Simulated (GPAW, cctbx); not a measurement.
# By hand: from a DFT structure factor to an extinction distance in BaZn

BaZn, Pm-3m (no. 221), a = 4.1233 Å, b = 4.1233 Å, c = 4.1233 Å, α = 90.00°, β = 90.00°, γ = 90.00°.

| atom | mult. | x | y | z |
| --- | --- | --- | --- | --- |
| Ba1 | 1 | 0 | 0 | 0 |
| Zn1 | 1 | 1/2 | 1/2 | 1/2 |

The structure was built from the caesium chloride structure type, with a starting volume within about 10 % of a database entry's, and then relaxed; it need not be the stable form.

A DFT run (GPAW, PBE, 450 eV, 6×6×6 k-points, Fermi–Dirac width 0.1 eV) gives the static X-ray structure factor of 111 as 20.280 e for the conventional cell; superposed free atoms give 20.131 e. **Problem.** Find the Fourier component V of the crystal potential and the two-beam extinction distance at 300 kV in both cases.

**1. Geometry**

The cell volume is Ω = 70.10 Å³ and d(111) = 2.3806 Å, so g = 1/d = 0.4201 Å⁻¹.

**2. The nuclei**

Electrons feel nuclei as well as electrons, so the nuclear charges are summed with the same phases.

Phase sums Σ exp(2πi h·x), turned so that the total is real and positive: Ba +1.000, Zn -1.000. Then F_Z = 56 × (+1.000) + 30 × (-1.000) = 26.00 e. The electron term has the same sign for this reflection.

**3. Mott–Bethe**

Poisson's equation, term by term, gives V = (e/4πε₀)(F_Z − F)/(πΩg²), with e/4πε₀ = 14.3996 V Å.

The prefactor is 14.3996 × 2.3806²/(π × 70.10) = 0.37053 V per electron. Free atoms: (26.00 − 20.131) × 0.37053 = 2.175 V. Crystal: (26.00 − 20.280) × 0.37053 = 2.119 V. F changes by +0.74 % and V by -2.5 %: the same 0.15 e is measured against F_Z − F = 5.9 e in place of F = 20.1 e.

**4. Extinction distance**

In the two-beam case ξ = 1/(λU) with U = 2γm₀eV/h², that is ξ = 150.41 V Å²/(γλV).

At 300 kV, λ = 0.01969 Å and γ = 1.5871. Free atoms: ξ = 2214 Å. Crystal: ξ = 2271 Å. The thickness fringes go as sin²(πt/ξ), so the two patterns slip by a quarter of a period when t|1/ξ₁ − 1/ξ₀| = 1/4, at t ≈ 2180 nm, thicker than usual samples. Thermal motion, absorption and many-beam coupling, left out here, change a real pattern.

**5. Answer**

V(111) is 2.12 V against 2.17 V, and ξ is 2271 against 2214 Å. Limits: static atoms, two beams.

What the underlying runs cost (BaZn), on shared hosts:

| program | run | level | atoms | k-mesh | cutoff | hardware | wall time |
| --- | --- | --- | --- | --- | --- | --- | --- |
| GPAW | relaxation | PBE | 2 | 5×5×5 | 570 eV | 4 MPI ranks of Arm Neoverse N1 | 18 s |
| GPAW | SCF and density | PBE | 2 | 6×6×6 | 450 eV | 4 MPI ranks of Arm Neoverse N1 | 10 s |
| cctbx | structure factors | – | – | – | – | 1 thread of Arm Neoverse N1 | 0.59 s |

Each time is that of one step. Some steps read the files of earlier runs, which need not all be listed here.
